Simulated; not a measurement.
# Simulated STM of Co monolayer on Ta(100), started antiferromagnetic, part 2 of 4

What would an STM show on Co monolayer on Ta(100), started antiferromagnetic at several biases?

Plane-wave DFT, PBE, built-in PAW (the session's first sound run).

So far. Step 2 (Relaxing the slab): The work function of the upper face is 4.36 eV.

### Step 3. Band densities for the images

This step: plane-wave DFT, PBE, built-in PAW; Tersoff-Hamann images.

In the Tersoff-Hamann model the current follows the density of the states between the Fermi level and the bias, at the tip's place. That density is a faint tail, so the mesh is dense, empty bands are added and converged tightly, and narrow windows give the spectrum.

File input.yaml:

```yaml
crystal:
  lattice:
    - [4.6810468915, 0.0, 0.0]
    - [0.0, 4.6810468915, 0.0]
    - [0.0, 0.0, 25.0179882353]
  atoms:
    - { symbol: Ta, position: [0.0, 0.5, 0.3397555359] }
    - { symbol: Ta, position: [0.5, 0.0, 0.3397555359] }
    - { symbol: Ta, position: [0.0, 0.0, 0.4059079373] }
    - { symbol: Ta, position: [0.5, 0.5, 0.4059079373] }
    - { symbol: Ta, position: [0.0, 0.5, 0.4709690008] }
    - { symbol: Ta, position: [0.5, 0.0, 0.4709690008] }
    - { symbol: Ta, position: [0.0, 0.0, 0.5374818224] }
    - { symbol: Ta, position: [0.5, 0.5, 0.5374817987] }
    - { symbol: Ta, position: [0.0, 0.5, 0.6058220553] }
    - { symbol: Ta, position: [0.5, 0.0, 0.6058220553] }
    - { symbol: Co, position: [0.0, 0.0, 0.6483377899], spin: 3.0 }
    - { symbol: Co, position: [0.5, 0.5, 0.6483376438], spin: -3.0 }
magnetization:
  spin_polarized: true
kpoints:
  mp_grid: { grid: [14, 14, 1] }
hamiltonian:
  xc: pbe
scf:
  occupations: { method: fermi_dirac, width: 0.05 }
  convergence: { dr2_threshold: 1.0e-09 }
  n_extra_bands: 25
efield:
  axis: 3
  dipole_correction: true
  ramp_position: 0.97
  ramp_width: 0.06
output:
  band_densities:
    - { e_range: [-0.1, 0] }
    - { e_range: [-0.5, 0] }
    - { e_range: [-1.0, 0] }
    - { e_range: [0, 0.1] }
    - { e_range: [0, 0.5] }
    - { e_range: [0, 1.0] }
    - { e_range: [-2.0, -1.8] }
    - { e_range: [-1.8, -1.6] }
    - { e_range: [-1.6, -1.4] }
    - { e_range: [-1.4, -1.2] }
    - { e_range: [-1.2, -1.0] }
    - { e_range: [-1.0, -0.8] }
    - { e_range: [-0.8, -0.6] }
    - { e_range: [-0.6, -0.4] }
    - { e_range: [-0.4, -0.2] }
    - { e_range: [-0.2, 0.0] }
    - { e_range: [0.0, 0.2] }
    - { e_range: [0.2, 0.4] }
    - { e_range: [0.4, 0.6] }
    - { e_range: [0.6, 0.8] }
    - { e_range: [0.8, 1.0] }
    - { e_range: [1.0, 1.2] }
    - { e_range: [1.2, 1.4] }
    - { e_range: [1.4, 1.6] }
    - { e_range: [1.6, 1.8] }
    - { e_range: [1.8, 2.0] }
  band_residual_tolerance: 0.0001
  dos: { projected: true, e_range: [-5, 4] }
  write_potential: true
  write_density: true
  volumetric_format: npy
```

Command:

```bash
> dft run input.yaml --threads 4 --pin off --max-ram 6144MiB --backend cpu --events-out ev --progress --plain --runs-dir out
```

Numbers of over 12 decimals in the logs are rounded to 6 here.

The log of the run:

```text
[...]
Crystal: 12 atoms, lattice volume = 548.199 Å³
Basis set: ecut = 420 eV, 10715 PW (Γ)
Bands: 107, of which v1, the nominal top of the filled ones, is band 82 counted from 1 (81 counted from 0)
Symmetry: 8 space group operations
k-points: 36 of 196
[...]
Starting moments: Σ|m| = 6 μB on 2 of 12 sites
[...]
SCF iter   1: F=—  HF=-109576.212972 eV  |F-HF|=—  |Δ(HF+E_count)|=         —  Δρ=4.02e-2 (↑4.02e-2 ↓4.02e-2)  dr2=1.27e2  dr2_m=5.70e0  M=0.000 μB ∫|m|=3.776 μB  β_m=0.30  ethr=3.10e-3  p=-0.000 e·Å  D=-6.62e-7 V/Å  ΔV_dip=0.00 eV  dr2_dipole=7.70e0  V_vac-E_F(+/−)=7.44/7.44 eV  ⟨swp⟩=9.0  Hψ=37976  notcnv=0  defer=155
[...]
SCF iter  21: F=-109568.482676 eV  HF=-109568.482676 eV  |F-HF|=2.91e-10  |Δ(HF+E_count)|=  1.31e-10  Δρ=9.47e-8 (↑9.47e-8 ↓6.03e-8)  dr2=1.28e-10  dr2_m=6.36e-12  M=-0.000 μB ∫|m|=0.000 μB  ethr=1.00e-12  p=-0.038 e·Å  D=-1.25e-2 V/Å  ΔV_dip=0.31 eV  dr2_dipole=2.38e-11  V_vac-E_F(+/−)=4.32/4.01 eV  ⟨swp⟩=17.8  Hψ=35584  notcnv=0
SCF 1 converged in 21 iterations: F = -109568.482676 eV  dr2 = 1.28e-10
[...]
Starting moments: Σ|m| = 36 μB on 12 of 12 sites
SCF iter   1: F=—  HF=-109566.619111 eV  |F-HF|=—  |Δ(HF+E_count)|=         —  Δρ=9.59e-2 (↑9.59e-2 ↓9.19e-2)  dr2=1.54e2  dr2_m=3.76e1  M=5.300 μB ∫|m|=7.603 μB  β_m=0.30  ethr=3.10e-3  p=-0.000 e·Å  D=-6.62e-7 V/Å  ΔV_dip=0.00 eV  dr2_dipole=4.24e1  V_vac-E_F(+/−)=7.49/7.49 eV  ⟨swp⟩=8.7  Hψ=37405  notcnv=0
efield: sawtooth ramp at fractional position 0.9700 (kept from the solve that this one continues, or follows in the run), width 0.0600; the density the first Hamiltonian is built on has a dipole p = -0.000 e·Å; the dipole correction subtracts the counter field D = -6.62e-7 V/Å, which shifts the + side's vacuum level by +0.00 eV against the − side's; the planar-averaged density in the ramp window peaks in size at 6.6e-6 e/Å³
[...]
SCF iter   2: F=—  HF=-109564.591014 eV  |F-HF|=—  |Δ(HF+E_count)|=    2.03e0  Δρ=6.71e-2 (↑6.71e-2 ↓5.53e-2)  dr2=4.69e1  dr2_m=1.75e1  M=4.642 μB ∫|m|=7.066 μB  β_m=0.30  ethr=3.10e-3  p=-0.215 e·Å  D=-7.08e-2 V/Å  ΔV_dip=1.77 eV  dr2_dipole=1.15e1  V_vac-E_F(+/−)=6.57/4.80 eV  ⟨swp⟩=3.5  Hψ=14193  notcnv=1  defer=526  κ⁻¹=1.0e0(r=1)
[...]
SCF iter   8: F=—  HF=-109568.130463 eV  |F-HF|=—  |Δ(HF+E_count)|=   1.72e-1  Δρ=1.11e-2 (↑1.09e-2 ↓1.11e-2)  dr2=2.76e-2  dr2_m=6.09e-1  M=1.670 μB ∫|m|=3.955 μB  β_m=0.44  ethr=1.69e-4  p=-0.074 e·Å  D=-2.45e-2 V/Å  ΔV_dip=0.61 eV  dr2_dipole=8.58e-3  V_vac-E_F(+/−)=4.43/3.81 eV  ⟨swp⟩=2.1  Hψ=9420  notcnv=0  defer=576
[...]
spin-set hold released at iteration 8 (site moments contracting): the magnetisation degrees of freedom join the quasi-Newton model from the next iteration; the mixer history was flushed
SCF iter   9: F=—  HF=-109568.267797 eV  |F-HF|=—  |Δ(HF+E_count)|=   1.37e-1  Δρ=8.15e-3 (↑7.85e-3 ↓8.15e-3)  dr2=3.77e-2  dr2_m=3.17e-1  M=1.239 μB ∫|m|=3.440 μB  β_m=0.65  ethr=1.68e-5  p=-0.069 e·Å  D=-2.27e-2 V/Å  ΔV_dip=0.57 eV  dr2_dipole=4.54e-4  V_vac-E_F(+/−)=4.42/3.85 eV  ⟨swp⟩=2.0  Hψ=10481  notcnv=0  defer=577
[...]
SCF iter  36: F=-109568.482676 eV  HF=-109568.482676 eV  |F-HF|=8.44e-10  |Δ(HF+E_count)|=  2.91e-11  Δρ=1.45e-7 (↑1.43e-7 ↓1.45e-7)  dr2=9.26e-10  dr2_m=7.32e-13  M=-0.000 μB ∫|m|=0.000 μB  ethr=1.00e-12  p=-0.038 e·Å  D=-1.25e-2 V/Å  ΔV_dip=0.31 eV  dr2_dipole=1.04e-11  V_vac-E_F(+/−)=4.32/4.01 eV  ⟨swp⟩=2.0  Hψ=13108  notcnv=0
SCF 2 converged in 36 iterations: F = -109568.482676 eV  dr2 = 9.26e-10
[...]
SCF converged after 21 iterations
Magnetization: -0.0000 μB (82.0000 up, 82.0000 down)
Absolute magnetization: 0.0000 μB (∫|ρ↑−ρ↓|, with the PAW one-centre terms)
[...]
Per-site moments (μB) at R_I (Å): [(1.2043175371393132e-8, 1.182449), (1.2043175579298361e-8, 1.182449), (6.255892183965541e-8, 1.175983), (-2.0947745234402572e-8, 1.175983), (8.30362413142477e-8, 1.175983), (8.303624168358108e-8, 1.175983), (1.7571448724435029e-6, 1.144025), (-1.9435421965578304e-6, 1.144023), (6.102709600116065e-7, 1.060487), (6.102709601512434e-7, 1.060487), (2.6146471859065894e-6, 1.060488), (-1.3476902397896709e-5, 1.060487)]
Free energy (F): -109568.482676 eV
[...]
Internal energy: -109568.372560 eV  (E = F + TS)
E sigma→0 (E₀):  -109568.427618 eV
Entropy (-TS):   -0.110116 eV (-9.176 meV/atom)
Fermi energy:    4.460235 eV
Dipole field:    D = -0.012487 V/Å  (p = -0.037829 e·Å, saw-weighted, corrected)
Work function:   Φ+ = 4.3218 eV   Φ− = 4.0094 eV
[...]
--- Band table (eV; the first three rows and the last of 72) ---
  k-point 0 ↑: bands = [... 78 lower, 4.3350, 4.3350, 4.3762, 4.9500, 4.9500, 4.9768, 4.9768, 5.3188, ... 21 higher]
  k-point 1 ↑: bands = [... 78 lower, 4.2355, 4.3323, 4.3565, 4.8541, 4.8949, 4.9678, 4.9781, 5.3923, ... 21 higher]
  k-point 2 ↑: bands = [... 78 lower, 4.1484, 4.2729, 4.2798, 4.6806, 4.7066, 4.9280, 4.9701, 5.1636, ... 21 higher]
  k-point 35 ↓: bands = [... 78 lower, 4.4670, 4.4670, 4.5476, 4.5476, 4.7856, 4.7856, 4.8058, 4.8058, ... 21 higher]
--- Band densities, each state counted as filled ---
  window                                       electrons  max residual (eV)  cut levels
  e_range: [-0.1, 0]                 0.760204 + 0.760204             2.2e-6           0
  e_range: [-0.5, 0]                 3.892857 + 3.892857             3.1e-6           0
  e_range: [-1, 0]                   8.321429 + 8.321429             3.1e-6           0
  e_range: [0, 0.1]                  0.510204 + 0.510204             2.0e-6           0
  e_range: [0, 0.5]                  4.112245 + 4.112245             1.4e-5           0
  e_range: [0, 1]                    6.994898 + 6.994898             3.8e-5           0
  e_range: [-2, -1.8]                2.214286 + 2.214286             2.9e-6           0
  e_range: [-1.8, -1.6]              2.173469 + 2.173469             2.7e-6           0
  e_range: [-1.6, -1.4]              2.198980 + 2.198980             2.4e-6           0
  e_range: [-1.4, -1.2]              2.244898 + 2.244898             2.8e-6           0
  e_range: [-1.2, -1]                2.102041 + 2.102041             2.8e-6           0
  e_range: [-1, -0.8]                1.581633 + 1.581633             2.6e-6           0
  e_range: [-0.8, -0.6]              2.209184 + 2.209184             2.8e-6           0
  e_range: [-0.6, -0.4]              1.403061 + 1.403061             2.6e-6           0
  e_range: [-0.4, -0.2]              1.663265 + 1.663265             2.7e-6           0
  e_range: [-0.2, 0]                 1.464286 + 1.464286             3.1e-6           0
  e_range: [0, 0.2]                  1.306122 + 1.306122             2.8e-6           0
  e_range: [0.2, 0.4]                1.918367 + 1.918367             9.3e-6           0
  e_range: [0.4, 0.6]                1.571429 + 1.571429             2.9e-5           0
  e_range: [0.6, 0.8]                1.265306 + 1.265306             3.8e-5           0
  e_range: [0.8, 1]                  0.933673 + 0.933673             3.7e-5           0
  e_range: [1, 1.2]                  1.428571 + 1.428571             4.5e-5           0
  e_range: [1.2, 1.4]                0.780612 + 0.780612             3.7e-5           0
  e_range: [1.4, 1.6]                0.510204 + 0.510204             3.5e-5           0
  e_range: [1.6, 1.8]                0.908163 + 0.908163             4.2e-5           0
  e_range: [1.8, 2]                  1.188776 + 1.188776             4.9e-5           0
```

Run time: 26 min. Hardware: 4 threads of Arm Neoverse V1, shared host; peak memory 4.5 GiB; 1.7 h of CPU time.

This step gave:

| Quantity | Value |
| --- | --- |
| energy at zero smearing | -109568.4276 eV |
| work function, upper face | 4.322 eV |
| work function, lower face | 4.009 eV |
| dipole along the normal | -0.03783 e·Å |
| decay constant at -0.1 V | 1.089 Å⁻¹ |
| decay constant at -0.5 V | 1.051 Å⁻¹ |
| decay constant at -1 V | 1.065 Å⁻¹ |
| decay constant at +0.1 V | 1.048 Å⁻¹ |
| decay constant at +0.5 V | 1.089 Å⁻¹ |
| decay constant at +1 V | 1.100 Å⁻¹ |
| step between the vacuum levels | 0.3124 eV |

Tip height over the top atom over a1 and a2. Constant current at the density 1.461e-06 e/Å^3, sample bias +0.1 V.

Values in Å, 16 rows by 16 columns:
```
5.012 5.011 5.009 5.005 5.000 4.995 4.991 4.988 4.987 4.988 4.991 4.995 5.000 5.005 5.009 5.011
5.010 5.009 5.007 5.004 5.000 4.996 4.993 4.991 4.990 4.991 4.993 4.996 5.000 5.004 5.007 5.009
5.005 5.005 5.004 5.002 5.000 4.998 4.996 4.995 4.995 4.995 4.996 4.998 5.000 5.002 5.004 5.005
5.000 5.000 5.000 5.000 5.000 5.000 5.000 5.000 5.000 5.000 5.000 5.000 5.000 5.000 5.000 5.000
4.995 4.995 4.996 4.998 5.000 5.002 5.004 5.005 5.005 5.005 5.004 5.002 5.000 4.998 4.996 4.995
4.990 4.991 4.993 4.996 5.000 5.004 5.007 5.009 5.010 5.009 5.007 5.004 5.000 4.996 4.993 4.991
4.987 4.988 4.991 4.995 5.000 5.005 5.009 5.011 5.012 5.011 5.009 5.005 5.000 4.995 4.991 4.988
4.986 4.987 4.990 4.995 5.000 5.005 5.010 5.012 5.013 5.012 5.010 5.005 5.000 4.995 4.990 4.987
4.987 4.988 4.991 4.995 5.000 5.005 5.009 5.011 5.012 5.011 5.009 5.005 5.000 4.995 4.991 4.988
4.990 4.991 4.993 4.996 5.000 5.004 5.007 5.009 5.010 5.009 5.007 5.004 5.000 4.996 4.993 4.991
4.995 4.995 4.996 4.998 5.000 5.002 5.004 5.005 5.005 5.005 5.004 5.002 5.000 4.998 4.996 4.995
5.000 5.000 5.000 5.000 5.000 5.000 5.000 5.000 5.000 5.000 5.000 5.000 5.000 5.000 5.000 5.000
5.005 5.005 5.004 5.002 5.000 4.998 4.996 4.995 4.995 4.995 4.996 4.998 5.000 5.002 5.004 5.005
5.010 5.009 5.007 5.004 5.000 4.996 4.993 4.991 4.990 4.991 4.993 4.996 5.000 5.004 5.007 5.009
5.012 5.011 5.009 5.005 5.000 4.995 4.991 4.988 4.987 4.988 4.991 4.995 5.000 5.005 5.009 5.011
5.013 5.012 5.010 5.005 5.000 4.995 4.990 4.987 4.986 4.987 4.990 4.995 5.000 5.005 5.010 5.012
```
Columns: a1 from 0 to 0.938; rows upwards: a2 from 0 to 0.938.

Tip height over the top atom over a1 and a2. Constant current at the density 5.526e-04 e/Å^3, sample bias +0.5 V.

Ten even steps from '_' (2.91 Å) to '@' (3.09 Å):
```
@@@@%%**==--..______..--==**%%@@
%%%%##**==--::......::--==**##%%
******++==--------------==++****
++==============++==============
--------==++**********++==------
....::--==**##%%%%%%##**==--::..
____..--==**%%@@@@@@%%**==--..__
____..--++**%%@@@@@@%%**++--..__
____..--==**%%@@@@@@%%**==--..__
....::--==**##%%%%%%##**==--::..
--------==++**********++==------
++==============++==============
******++==--------------==++****
%%%%##**==--::......::--==**##%%
@@@@%%**==--..______..--==**%%@@
@@@@%%**++--..______..--++**%%@@
```
Columns: a1 from 0 to 0.938; rows upwards: a2 from 0 to 0.938.

Tip height over the top atom over a1 and a2. Constant current at the density 5.526e-04 e/Å^3, sample bias +0.5 V, tip polarisation 0.4 along the up spin.

Ten even steps from '_' (2.91 Å) to '@' (3.09 Å):
```
@@@@%%**==--..______..--==**%%@@
%%%%##**==--::......::--==**##%%
******++==--------------==++****
++==============++==============
--------==++**********++==------
....::--==**##%%%%%%##**==--::..
____..--==**%%@@@@@@%%**==--..__
____..--++**%%@@@@@@%%**++--..__
____..--==**%%@@@@@@%%**==--..__
....::--==**##%%%%%%##**==--::..
--------==++**********++==------
++==============++==============
******++==--------------==++****
%%%%##**==--::......::--==**##%%
@@@@%%**==--..______..--==**%%@@
@@@@%%**++--..______..--++**%%@@
```
Columns: a1 from 0 to 0.938; rows upwards: a2 from 0 to 0.938.

Tip height over the top atom over a1 and a2. Constant current at the density 7.107e-06 e/Å^3, sample bias +0.5 V.

Ten even steps from '_' (4.983 Å) to '@' (5.016 Å):
```
@@@@%%**++--..______..--++**%%@@
%%%%##**++--::......::--++**##%%
##****++++==----------==++++****
++++++++++++++++++++++++++++++++
------==++++****##****++++==----
....::--++**##%%%%%%##**++--::..
____..--++**%%@@@@@@%%**++--..__
____..--++##%%@@@@@@%%##++--..__
____..--++**%%@@@@@@%%**++--..__
....::--++**##%%%%%%##**++--::..
------==++++****##****++++==----
++++++++++++++++++++++++++++++++
##****++++==----------==++++****
%%%%##**++--::......::--++**##%%
@@@@%%**++--..______..--++**%%@@
@@@@%%##++--..______..--++##%%@@
```
Columns: a1 from 0 to 0.938; rows upwards: a2 from 0 to 0.938.

Density over a1 and a2. Constant height 5 Å over the top atom, sample bias -1 V, tip polarisation 0.4 along the up spin.

Values in units of 1e-6 e/Å³, 16 rows by 16 columns:
```
5.0 5.0 4.9 4.9 4.9 4.9 4.9 4.9 4.8 4.9 4.9 4.9 4.9 4.9 4.9 5.0
4.9 4.9 4.9 4.9 4.9 4.9 4.9 4.9 4.9 4.9 4.9 4.9 4.9 4.9 4.9 4.9
4.9 4.9 4.9 4.9 4.9 4.9 4.9 4.9 4.9 4.9 4.9 4.9 4.9 4.9 4.9 4.9
4.9 4.9 4.9 4.9 4.9 4.9 4.9 4.9 4.9 4.9 4.9 4.9 4.9 4.9 4.9 4.9
4.9 4.9 4.9 4.9 4.9 4.9 4.9 4.9 4.9 4.9 4.9 4.9 4.9 4.9 4.9 4.9
4.9 4.9 4.9 4.9 4.9 4.9 4.9 4.9 4.9 4.9 4.9 4.9 4.9 4.9 4.9 4.9
4.8 4.9 4.9 4.9 4.9 4.9 4.9 5.0 5.0 5.0 4.9 4.9 4.9 4.9 4.9 4.9
4.8 4.8 4.9 4.9 4.9 4.9 4.9 5.0 5.0 5.0 4.9 4.9 4.9 4.9 4.9 4.8
4.8 4.9 4.9 4.9 4.9 4.9 4.9 5.0 5.0 5.0 4.9 4.9 4.9 4.9 4.9 4.9
4.9 4.9 4.9 4.9 4.9 4.9 4.9 4.9 4.9 4.9 4.9 4.9 4.9 4.9 4.9 4.9
4.9 4.9 4.9 4.9 4.9 4.9 4.9 4.9 4.9 4.9 4.9 4.9 4.9 4.9 4.9 4.9
4.9 4.9 4.9 4.9 4.9 4.9 4.9 4.9 4.9 4.9 4.9 4.9 4.9 4.9 4.9 4.9
4.9 4.9 4.9 4.9 4.9 4.9 4.9 4.9 4.9 4.9 4.9 4.9 4.9 4.9 4.9 4.9
4.9 4.9 4.9 4.9 4.9 4.9 4.9 4.9 4.9 4.9 4.9 4.9 4.9 4.9 4.9 4.9
5.0 5.0 4.9 4.9 4.9 4.9 4.9 4.9 4.8 4.9 4.9 4.9 4.9 4.9 4.9 5.0
5.0 5.0 4.9 4.9 4.9 4.9 4.9 4.8 4.8 4.8 4.9 4.9 4.9 4.9 4.9 5.0
```
Columns: a1 from 0 to 0.938; rows upwards: a2 from 0 to 0.938.

Table of local density of states 4 A over the top atom by energy, zero at the Fermi level; values in e/(Å³ eV):

```tsv
energy (eV)	mean over the cell	over the first top atom	over the second top atom	over Co (atom 11)	over Ta (atom 9)
-1.90	3.3e-6	1.7e-6	1.7e-6	1.7e-6	4.8e-6
-1.70	2.2e-6	9.6e-7	9.6e-7	9.6e-7	3.5e-6
-1.50	1.7e-5	1.6e-5	1.6e-5	1.6e-5	1.8e-5
-1.30	2.0e-5	2.0e-5	2.0e-5	2.0e-5	2.0e-5
-1.10	1.1e-5	1.2e-5	1.2e-5	1.2e-5	1.0e-5
-0.90	2.5e-6	1.9e-6	1.9e-6	1.9e-6	2.8e-6
-0.70	5.0e-6	3.9e-6	3.9e-6	3.9e-6	5.7e-6
-0.50	2.9e-5	3.2e-5	3.2e-5	3.2e-5	2.7e-5
-0.30	7.8e-5	8.2e-5	8.2e-5	8.2e-5	7.5e-5
-0.10	9.9e-5	1.0e-4	1.0e-4	1.0e-4	9.5e-5
-0.05	5.6e-5	5.6e-5	5.6e-5	5.6e-5	5.6e-5
0.05	1.3e-4	1.3e-4	1.3e-4	1.3e-4	1.2e-4
0.10	1.5e-4	1.6e-4	1.6e-4	1.6e-4	1.4e-4
0.30	1.2e-4	1.3e-4	1.3e-4	1.3e-4	1.1e-4
0.50	9.6e-5	1.1e-4	1.1e-4	1.1e-4	8.6e-5
0.70	6.1e-5	8.1e-5	8.1e-5	8.1e-5	4.4e-5
0.90	4.1e-5	5.5e-5	5.5e-5	5.5e-5	2.5e-5
1.10	6.6e-5	8.8e-5	8.8e-5	8.8e-5	4.3e-5
1.30	1.2e-5	1.1e-5	1.1e-5	1.1e-5	1.3e-5
1.50	2.6e-5	2.2e-5	2.2e-5	2.2e-5	3.0e-5
1.70	2.5e-5	3.0e-5	3.0e-5	3.0e-5	2.1e-5
1.90	1.6e-5	1.4e-5	1.4e-5	1.4e-5	2.0e-5
```

(Part 2 of 4 ends here.)

[Logs are printed without paths, hosts, clocks, repeated set-up lines and the standing remarks that a program may print on its own settings, such as how far it seeks lower states.]

[Hosts, paths, dates, database ids (printed as entryN), source tags and the programs' standing remarks are cut or masked in the printed files.]
